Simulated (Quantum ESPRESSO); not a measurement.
# puckered SnS, 1 layer: a series in strain along the first axis, part 3 of 6

Aim: how the results for puckered SnS, 1 layer change with strain along the first axis.

Quantum ESPRESSO 7.5; plane-wave DFT, PBE, GBRV ultrasoft pseudopotentials.

So far. Step 2 (Relaxing cell and ions of the reference):  The last row is no step: it is a fresh SCF in the final cell with a new plane-wave basis, +23 meV from the row before, a sign that the cell is biased by the basis (Pulay stress). Step 3 (Relaxing the ions, -4 %): The relaxation lowers the energy by 7 meV an atom.

## (5) Electrostatic potential, -4 %

plot_num = 11 writes the bare and Hartree potential, from which vacuum levels or, in a crystal, the mean potential are read.

File m0.pot.in:

```
&inputpp
  prefix = 'm0.scf'
  outdir = './out'
  filplot = 'm0.pot.dat'
  plot_num = 11
/
```

The run is started by

```sh
OMP_NUM_THREADS=1 mpirun -n 4 pp.x -in m0.pot.in > m0.pot.out
```

The program printed:

```text
[banner, memory and clock lines left out]
Program POST-PROC v.7.5 starts

          URL

     ./out/m0.scf.save/

     IMPORTANT: XC functional enforced from input :
     Exchange-correlation= PBE
                           (   1   4   3   4   0   0   0)
     Any further DFT definition will be discarded
     Please, verify this is what you really want

     negative rho (up, down):  5.007E-05 0.000E+00

     Calling punch_plot, plot_num =  11
     Writing data to file  m0.pot.dat
     Message from routine chdens:
     namelist plot not found or invalid, exiting
```

Elapsed: 1.1 s, on 4 MPI ranks of Arm Neoverse V1, shared host; peak memory 0.11 GiB.

This step gave:

- slope of the potential above: 1.60e-4 eV/Å
- upper vacuum line continued to the top atoms, over the valence top: 4.427 eV
- slope of the potential below: -1.11e-4 eV/Å
- lower vacuum line continued to the bottom atoms, over the valence top: 4.427 eV
- vacuum level at the upper face over the valence top of the mesh: 4.428 eV
- vacuum level at the lower face over the valence top of the mesh: 4.428 eV

Electrostatic potential energy of an electron; zero at the highest filled level of the SCF mesh. Table of potential energy, planar mean by z:

```csv
z (Å),"potential energy, planar mean (eV)"
0.0,4.43
0.5,4.43
1.0,4.43
1.5,4.43
2.0,4.43
2.5,4.43
3.0,4.43
3.5,4.43
4.0,4.42
4.5,4.41
5.0,4.35
5.5,4.14
6.0,3.32
6.5,0.0369
7.0,-7.86
7.5,-15.0
8.0,-9.33
8.5,0.620
9.0,1.67
9.5,-6.02
10.0,-14.8
10.5,-10.3
11.0,-1.87
11.5,2.82
12.0,4.01
12.5,4.32
13.0,4.40
13.5,4.42
14.0,4.43
14.5,4.43
15.0,4.43
15.5,4.43
16.0,4.43
16.5,4.43
17.0,4.43
17.5,4.43
```

## (6) Band structure, -4 %

Bands along a path place the edges.

File m0.bands.in:

```
&control
  prefix = 'm0.bands'
  outdir = './out'
  pseudo_dir = './pseudo'
  calculation = 'bands'
/
&system
  ibrav = 0
  nat = 4
  ntyp = 2
  ecutwfc = 40
  ecutrho = 200
  occupations = 'smearing'
  smearing = 'fd'
  degauss = 0.002
  nbnd = 26
/
&electrons
  conv_thr = 1e-07
  mixing_beta = 0.4
  electron_maxstep = 120
  mixing_mode = 'plain'
/
ATOMIC_SPECIES
  Sn  118.7100  sn_pbe_v1.4.uspp.F.UPF
  S   32.0600  s_pbe_v1.4.uspp.F.UPF
CELL_PARAMETERS angstrom
  4.03811104224000 0.00000000000000 0.00000000000000
  0.00000000000000 4.04674620600000 0.00000000000000
  0.00000000000000 0.00000000000000 17.63760000000000
ATOMIC_POSITIONS crystal
  Sn  0.014247588500 0.000000000000 0.415143336000
  S   0.485752411500 0.500000000000 0.438189949700
  S   0.985752411500 0.000000000000 0.561810050300
  Sn  0.514247588500 0.500000000000 0.584856664000
K_POINTS crystal_b
5
  0.0000000000 0.0000000000 0.0000000000 12
  0.5000000000 0.0000000000 0.0000000000 12
  0.5000000000 0.5000000000 0.0000000000 12
  0.0000000000 0.5000000000 0.0000000000 12
  0.0000000000 0.0000000000 0.0000000000 1
```

The run is started by

```sh
cp -r out/m0.scf.save out/m0.bands.save
cp out/m0.scf.xml out/m0.bands.xml
OMP_NUM_THREADS=1 mpirun -n 4 pw.x -nk 4 -in m0.bands.in > m0.bands.out
```

The program printed:

```text
[banner, memory and clock lines left out]
Program PWSCF v.7.5 starts

          URL

     Atomic positions and unit cell read from directory:
     ./out/m0.bands.save/

     Message from routine setup:
     using ibrav=0 with symmetry is DISCOURAGED, use correct ibrav instead

     G-vector sticks info

     bravais-lattice index     =            0
     lattice parameter (alat)  =       7.6309  a.u.
     unit-cell volume          =    1945.0032 (a.u.)^3
     number of atoms/cell      =            4
     number of atomic types    =            2
     number of electrons       =        40.00
     number of Kohn-Sham states=           26
     kinetic-energy cutoff     =      40.0000  Ry
     charge density cutoff     =     200.0000  Ry
     Exchange-correlation=  SLA  PW   PBX  PBC
                           (   1   4   3   4   0   0   0)

     celldm(1)=   7.630924  celldm(2)=   0.000000  celldm(3)=   0.000000
     celldm(4)=   0.000000  celldm(5)=   0.000000  celldm(6)=   0.000000

     crystal axes: (cart. coord. in units of alat)
               a(1) = (   1.000000   0.000000   0.000000 )
               a(2) = (   0.000000   1.002138   0.000000 )
               a(3) = (   0.000000   0.000000   4.367785 )

     reciprocal axes: (cart. coord. in units 2 pi/alat)
               b(1) = (  1.000000  0.000000  0.000000 )
               b(2) = (  0.000000  0.997866  0.000000 )
               b(3) = (  0.000000  0.000000  0.228949 )

     PseudoPot. # 1 for Sn read from file:
     ./pseudo/sn_pbe_v1.4.uspp.F.UPF
     Pseudo is Ultrasoft + core correction, Zval = 14.0
     Generated by new atomic code, or converted to UPF format
     Using radial grid of  891 points,  6 beta functions with:
                l(1) =   0
                l(2) =   0
                l(3) =   1
                l(4) =   1
                l(5) =   2
                l(6) =   2
     Q(r) pseudized with  8 coefficients,  rinner =    1.350   1.350   1.350
                                                       1.350   1.350

     PseudoPot. # 2 for S  read from file:
     ./pseudo/s_pbe_v1.4.uspp.F.UPF
     Pseudo is Ultrasoft + core correction, Zval =  6.0
     Generated by new atomic code, or converted to UPF format
     Using radial grid of  907 points,  6 beta functions with:
                l(1) =   0
                l(2) =   0
                l(3) =   1
                l(4) =   1
                l(5) =   2
                l(6) =   2
     Q(r) pseudized with  8 coefficients,  rinner =    1.300   1.300   1.300
                                                       1.300   1.300

     atomic species   valence    mass     pseudopotential
     Sn               14.00   118.71000     Sn( 1.00)
     S                 6.00    32.06000     S ( 1.00)

      4 Sym. Ops. (no inversion) found ( 2 have fractional translation)

   Cartesian axes

     site n.     atom                  positions (alat units)
         1        Sn     tau(   1) = (   0.0142476   0.0000000   1.8132567  )
         2        S      tau(   2) = (   0.4857524   0.5010692   1.9139194  )
         3        S      tau(   3) = (   0.9857524   0.0000000   2.4538654  )
         4        Sn     tau(   4) = (   0.5142476   0.5010692   2.5545280  )

     number of k points=    49  Fermi-Dirac smearing, width (Ry)=  0.0020
                       cart. coord. in units 2pi/alat
        k(    1) = (   0.0000000   0.0000000   0.0000000), wk =   0.0408163
        k(    2) = (   0.0416667   0.0000000   0.0000000), wk =   0.0408163
        k(    3) = (   0.0833333   0.0000000   0.0000000), wk =   0.0408163
        k(    4) = (   0.1250000   0.0000000   0.0000000), wk =   0.0408163
        k(    5) = (   0.1666667   0.0000000   0.0000000), wk =   0.0408163
        k(    6) = (   0.2083333   0.0000000   0.0000000), wk =   0.0408163
        k(    7) = (   0.2500000   0.0000000   0.0000000), wk =   0.0408163
        k(    8) = (   0.2916667   0.0000000   0.0000000), wk =   0.0408163
        k(    9) = (   0.3333333   0.0000000   0.0000000), wk =   0.0408163
        k(   10) = (   0.3750000   0.0000000   0.0000000), wk =   0.0408163
        k(   11) = (   0.4166667   0.0000000   0.0000000), wk =   0.0408163
        k(   12) = (   0.4583333   0.0000000   0.0000000), wk =   0.0408163
        k(   13) = (   0.5000000   0.0000000   0.0000000), wk =   0.0408163
        k(   14) = (   0.5000000   0.0415778   0.0000000), wk =   0.0408163
        k(   15) = (   0.5000000   0.0831555   0.0000000), wk =   0.0408163
        k(   16) = (   0.5000000   0.1247333   0.0000000), wk =   0.0408163
        k(   17) = (   0.5000000   0.1663110   0.0000000), wk =   0.0408163
        k(   18) = (   0.5000000   0.2078888   0.0000000), wk =   0.0408163
        k(   19) = (   0.5000000   0.2494665   0.0000000), wk =   0.0408163
        k(   20) = (   0.5000000   0.2910443   0.0000000), wk =   0.0408163
        k(   21) = (   0.5000000   0.3326220   0.0000000), wk =   0.0408163
        k(   22) = (   0.5000000   0.3741998   0.0000000), wk =   0.0408163
        k(   23) = (   0.5000000   0.4157776   0.0000000), wk =   0.0408163
        k(   24) = (   0.5000000   0.4573553   0.0000000), wk =   0.0408163
        k(   25) = (   0.5000000   0.4989331   0.0000000), wk =   0.0408163
        k(   26) = (   0.4583333   0.4989331   0.0000000), wk =   0.0408163
        k(   27) = (   0.4166667   0.4989331   0.0000000), wk =   0.0408163
        k(   28) = (   0.3750000   0.4989331   0.0000000), wk =   0.0408163
        k(   29) = (   0.3333333   0.4989331   0.0000000), wk =   0.0408163
        k(   30) = (   0.2916667   0.4989331   0.0000000), wk =   0.0408163
        k(   31) = (   0.2500000   0.4989331   0.0000000), wk =   0.0408163
        k(   32) = (   0.2083333   0.4989331   0.0000000), wk =   0.0408163
        k(   33) = (   0.1666667   0.4989331   0.0000000), wk =   0.0408163
        k(   34) = (   0.1250000   0.4989331   0.0000000), wk =   0.0408163
        k(   35) = (   0.0833333   0.4989331   0.0000000), wk =   0.0408163
        k(   36) = (   0.0416667   0.4989331   0.0000000), wk =   0.0408163
        k(   37) = (   0.0000000   0.4989331   0.0000000), wk =   0.0408163
        k(   38) = (   0.0000000   0.4573553   0.0000000), wk =   0.0408163
        k(   39) = (   0.0000000   0.4157776   0.0000000), wk =   0.0408163
        k(   40) = (   0.0000000   0.3741998   0.0000000), wk =   0.0408163
        k(   41) = (   0.0000000   0.3326220   0.0000000), wk =   0.0408163
        k(   42) = (   0.0000000   0.2910443   0.0000000), wk =   0.0408163
        k(   43) = (   0.0000000   0.2494665   0.0000000), wk =   0.0408163
        k(   44) = (   0.0000000   0.2078888   0.0000000), wk =   0.0408163
[...]
4.5283   4.5283

          k = 0.5000 0.4574 0.0000 (  8292 PWs)   bands (ev):

   -21.2909 -21.2909 -21.2418 -21.2418 -21.2173 -21.2173 -21.2005 -21.2005
   -21.1932 -21.1932 -12.1854 -12.1854  -6.1448  -6.1448  -5.2235  -5.2235
    -3.6330  -3.6330  -1.9851  -1.9851   3.4713   3.4713   4.1629   4.1629
     4.4012   4.4012

          k = 0.5000 0.4989 0.0000 (  8284 PWs)   bands (ev):

   -21.2913 -21.2913 -21.2415 -21.2415 -21.2174 -21.2174 -21.2004 -21.2004
   -21.1931 -21.1931 -12.1774 -12.1774  -6.0924  -6.0924  -5.2743  -5.2743
    -3.6906  -3.6906  -1.9798  -1.9798   3.5294   3.5294   4.1865   4.1865
     4.3287   4.3287

          k = 0.4583 0.4989 0.0000 (  8290 PWs)   bands (ev):

   -21.2909 -21.2909 -21.2418 -21.2418 -21.2174 -21.2174 -21.2006 -21.2006
   -21.1931 -21.1931 -12.1852 -12.1852  -6.1500  -6.1500  -5.2173  -5.2173
    -3.6343  -3.6343  -1.9850  -1.9850   3.4675   3.4675   4.1758   4.1758
     4.3937   4.3937

          k = 0.4167 0.4989 0.0000 (  8298 PWs)   bands (ev):

   -21.2897 -21.2897 -21.2426 -21.2426 -21.2173 -21.2173 -21.2010 -21.2010
   -21.1931 -21.1931 -12.2081 -12.2081  -6.2900  -6.2900  -5.0729  -5.0729
    -3.4745  -3.4745  -1.9988  -1.9988   3.3131   3.3131   4.1725   4.1725
     4.5179   4.5179

          k = 0.3750 0.4989 0.0000 (  8290 PWs)   bands (ev):

   -21.2877 -21.2877 -21.2440 -21.2440 -21.2171 -21.2171 -21.2016 -21.2016
   -21.1930 -21.1930 -12.2439 -12.2439  -6.4646  -6.4646  -4.8738  -4.8738
    -3.2345  -3.2345  -2.0147  -2.0147   3.1122   3.1122   4.1591   4.1591
     4.6422   4.6422

          k = 0.3333 0.4989 0.0000 (  8290 PWs)   bands (ev):

   -21.2852 -21.2852 -21.2459 -21.2459 -21.2170 -21.2170 -21.2022 -21.2022
   -21.1930 -21.1930 -12.2895 -12.2895  -6.6461  -6.6461  -4.6328  -4.6328
    -2.9483  -2.9483  -2.0174  -2.0174   2.8882   2.8882   4.0912   4.0912
     4.7432   4.7432

          k = 0.2917 0.4989 0.0000 (  8302 PWs)   bands (ev):

   -21.2822 -21.2822 -21.2482 -21.2482 -21.2169 -21.2169 -21.2028 -21.2028
   -21.1930 -21.1930 -12.3412 -12.3412  -6.8205  -6.8205  -4.3548  -4.3548
    -2.6712  -2.6712  -1.9669  -1.9669   2.6485   2.6485   3.9410   3.9410
     4.7964   4.7964

          k = 0.2500 0.4989 0.0000 (  8314 PWs)   bands (ev):

   -21.2790 -21.2790 -21.2508 -21.2508 -21.2169 -21.2169 -21.2031 -21.2031
   -21.1930 -21.1930 -12.3951 -12.3951  -6.9799  -6.9799  -4.0454  -4.0454
    -2.4922  -2.4922  -1.7875  -1.7875   2.3929   2.3929   3.7210   3.7210
     4.7575   4.7575

          k = 0.2083 0.4989 0.0000 (  8316 PWs)   bands (ev):

   -21.2757 -21.2757 -21.2535 -21.2535 -21.2171 -21.2171 -21.2032 -21.2032
   -21.1931 -21.1931 -12.4475 -12.4475  -7.1195  -7.1195  -3.7138  -3.7138
    -2.4274  -2.4274  -1.4768  -1.4768   2.1230   2.1230   3.4722   3.4722
     4.5889   4.5889

          k = 0.1667 0.4989 0.0000 (  8300 PWs)   bands (ev):

   -21.2726 -21.2726 -21.2560 -21.2560 -21.2174 -21.2174 -21.2031 -21.2031
   -21.1932 -21.1932 -12.4950 -12.4950  -7.2364  -7.2364  -3.3774  -3.3774
    -2.4018  -2.4018  -1.1282  -1.1282   1.8561   1.8561   3.2332   3.2332
     4.3031   4.3031

          k = 0.1250 0.4989 0.0000 (  8314 PWs)   bands (ev):

   -21.2699 -21.2699 -21.2583 -21.2583 -21.2178 -21.2178 -21.2029 -21.2029
   -21.1933 -21.1933 -12.5349 -12.5349  -7.3288  -7.3288  -3.0720  -3.0720
    -2.3556  -2.3556  -0.8271  -0.8271   1.6420   1.6420   3.0184   3.0184
     3.9552   3.9552

          k = 0.0833 0.4989 0.0000 (  8320 PWs)   bands (ev):

   -21.2678 -21.2678 -21.2601 -21.2601 -21.2181 -21.2181 -21.2026 -21.2026
   -21.1934 -21.1934 -12.5650 -12.5650  -7.3955  -7.3955  -2.8604  -2.8604
    -2.2384  -2.2384  -0.6520  -0.6520   1.5589   1.5589   2.8127   2.8127
     3.6210   3.6210

          k = 0.0417 0.4989 0.0000 (  8324 PWs)   bands (ev):

   -21.2663 -21.2663 -21.2612 -21.2612 -21.2184 -21.2184 -21.2024 -21.2024
   -21.1935 -21.1935 -12.5836 -12.5836  -7.4357  -7.4357  -2.7673  -2.7673
    -2.0716  -2.0716  -0.6235  -0.6235   1.6346   1.6346   2.5976   2.5976
     3.3895   3.3895

          k = 0.0000 0.4989 0.0000 (  8320 PWs)   bands (ev):

   -21.2658 -21.2658 -21.2617 -21.2617 -21.2185 -21.2185 -21.2024 -21.2024
   -21.1935 -21.1935 -12.5900 -12.5900  -7.4492  -7.4492  -2.7448  -2.7448
    -1.9883  -1.9883  -0.6416  -0.6416   1.7199   1.7199   2.4733   2.4733
     3.3115   3.3115

          k = 0.0000 0.4574 0.0000 (  8318 PWs)   bands (ev):

   -21.2659 -21.2654 -21.2623 -21.2615 -21.2203 -21.2168 -21.2032 -21.2014
   -21.1946 -21.1927 -12.7277 -12.4638  -7.5689  -7.2797  -2.9182  -2.6012
    -2.1392  -1.8623  -0.8379  -0.4335   1.4726   2.0155   2.3641   2.6501
     3.0258   3.6090

          k = 0.0000 0.4158 0.0000 (  8336 PWs)   bands (ev):

   -21.2656 -21.2646 -21.2632 -21.2618 -21.2223 -21.2153 -21.2041 -21.2005
   -21.1959 -21.1920 -12.8714 -12.3545  -7.6347  -7.0656  -3.1019  -2.5220
    -2.2960  -1.7728  -0.9781  -0.2731   1.3226   2.3123   2.3384   2.7158
     2.9550   3.8820

          k = 0.0000 0.3742 0.0000 (  8318 PWs)   bands (ev):

   -21.2649 -21.2648 -21.2631 -21.2624 -21.2245 -21.2139 -21.2048 -21.1996
   -21.1972 -21.1915 -13.0156 -12.2660  -7.6448  -6.8129  -3.2843  -2.5656
    -2.4169  -1.7253  -1.0298  -0.2334   1.3339   2.3441   2.4014   2.7762
     3.2401   4.0714

          k = 0.0000 0.3326 0.0000 (  8336 PWs)   bands (ev):

   -21.2664 -21.2640 -21.2634 -21.2616 -21.2268 -21.2128 -21.2054 -21.1986
   -21.1985 -21.1912 -13.1553 -12.2001  -7.6008  -6.5278  -3.4582  -2.7103
    -2.5193  -1.7183  -0.9895  -0.3378   1.5226   2.1249   2.5499   3.0904
     3.5886   4.1060

          k = 0.0000 0.2910 0.0000 (  8331 PWs)   bands (ev):

   -21.2684 -21.2650 -21.2626 -21.2599 -21.2292 -21.2121 -21.2059 -21.1999
   -21.1974 -21.1910 -13.2865 -12.1562  -7.5078  -6.2169  -3.6190  -2.8697
    -2.6575  -1.7441  -0.8860  -0.5389   1.8339   1.9008   2.7730   3.4146
     3.9735   4.0155

          k = 0.0000 0.2495 0.0000 (  8317 PWs)   bands (ev):

   -21.2704 -21.2666 -21.2612 -21.2581 -21.2316 -21.2116 -21.2061 -21.2011
   -21.1962 -21.1908 -13.4058 -12.1312  -7.3748  -5.8873  -3.7631  -3.0199
    -2.8196  -1.7917  -0.7886  -0.7541   1.6962   2.2115   3.0542   3.7016
     3.8862   4.3806

          k = 0.0000 0.2079 0.0000 (  8293 PWs)   bands (ev):

   -21.2726 -21.2684 -21.2599 -21.2562 -21.2339 -21.2115 -21.2062 -21.2022
   -21.1949 -21.1907 -13.5106 -12.1210  -7.2144  -5.5474  -3.8883  -3.1540
    -2.9877  -1.8498  -1.0607  -0.6186   1.5161   2.6173   3.3700   3.7712
     3.9017   4.7895

          k = 0.0000 0.1663 0.0000 (  8299 PWs)   bands (ev):

   -21.2746 -21.2702 -21.2586 -21.2545 -21.2360 -21.2115 -21.2062 -21.2032
   -21.1936 -21.1906 -13.5988 -12.1205  -7.0419  -5.2082  -3.9928  -3.2685
    -3.1486  -1.9091  -1.3401  -0.4952   1.3634   3.0065   3.6295   3.7791
     3.9594   4.7612

          k = 0.0000 0.1247 0.0000 (  8311 PWs)   bands (ev):

   -21.2765 -21.2717 -21.2574 -21.2529 -21.2378 -21.2116 -21.2061 -21.2039
   -21.1925 -21.1905 -13.6690 -12.1252  -6.8754  -4.8853  -4.0751  -3.3627
    -3.2898  -1.9622  -1.6120  -0.3934   1.2408   3.2557   3.7590   3.8860
     4.0635   4.6639

          k = 0.0000 0.0832 0.0000 (  8325 PWs)   bands (ev):

   -21.2779 -21.2730 -21.2566 -21.2517 -21.2392 -21.2117 -21.2060 -21.2045
   -21.1917 -21.1904 -13.7198 -12.1313  -6.7346  -4.6034  -4.1344  -3.4421
    -3.3931  -2.0041  -1.8543  -0.3184   1.1507   3.2936   3.7682   4.0626
     4.3205   4.5981

          k = 0.0000 0.0416 0.0000 (  8319 PWs)   bands (ev):

   -21.2788 -21.2738 -21.2560 -21.2509 -21.2400 -21.2118 -21.2059 -21.2049
   -21.1911 -21.1904 -13.7506 -12.1361  -6.6396  -4.4010  -4.1696  -3.5065
    -3.4458  -2.0464  -2.0164  -0.2728   1.0955   3.2777   3.6766   4.3707
     4.4470   4.5591

          k = 0.0000 0.0000 0.0000 (  8319 PWs)   bands (ev):

   -21.2791 -21.2740 -21.2558 -21.2507 -21.2403 -21.2119 -21.2058 -21.2050
   -21.1909 -21.1904 -13.7609 -12.1379  -6.6059  -4.3258  -4.1808  -3.5313
    -3.4615  -2.1049  -2.0343  -0.2576   1.0769   3.2692   3.6432   4.4592
     4.5347   4.5461

     XML data file, pseudopotentials, collected wavefunctions

                                        0.00s GPU  (     887 calls)
```

Run time: 57 s. Hardware: 4 MPI ranks; peak memory 0.41 GiB; 3.8 min of CPU time.

Band numbers count within the set of bands kept for display. Electronic bands along the path, in eV, zero at the highest filled level of the SCF mesh; v1 is the highest filled band, c1 the lowest empty one:

```
  point     v4     v3     v2     v1    c1    c2    c3    c4
      Γ  -3.24  -1.88  -1.81  -0.04  1.30  3.49  3.86  4.68
halfway  -2.58  -1.63  -0.55  -0.54  1.92  2.39  3.24  3.86
      X  -1.82  -1.82  -0.43  -0.43  1.88  1.88  2.65  2.65
halfway  -2.26  -2.26  -1.57  -1.57  2.61  2.61  3.90  3.90
      S  -3.47  -3.47  -1.76  -1.76  3.75  3.75  4.41  4.41
halfway  -2.27  -2.27  -1.57  -1.57  2.61  2.61  3.94  3.94
      Y  -1.77  -1.77  -0.42  -0.42  1.94  1.94  2.69  2.69
halfway  -2.60  -1.57  -0.57  -0.53  1.92  2.43  3.27  3.92
      Γ  -3.24  -1.88  -1.81  -0.04  1.30  3.49  3.86  4.68
```

Along this path the valence top lies near X and the conduction bottom at Γ.

(Continued in part 4 of 6.)

[Logs are printed without paths, hosts, clocks, repeated set-up lines and the standing remarks that a program may print on its own settings, such as how far it seeks lower states.]

[Hosts, paths, dates, database ids (printed as entryN), source tags and the programs' standing remarks are cut or masked in the printed files.]

[Maps of the electrostatic potential energy from the unnamed code leave out the sawtooth potential of an applied field or a dipole correction, so their vacuum need not be flat; planar profiles and work functions include it.]
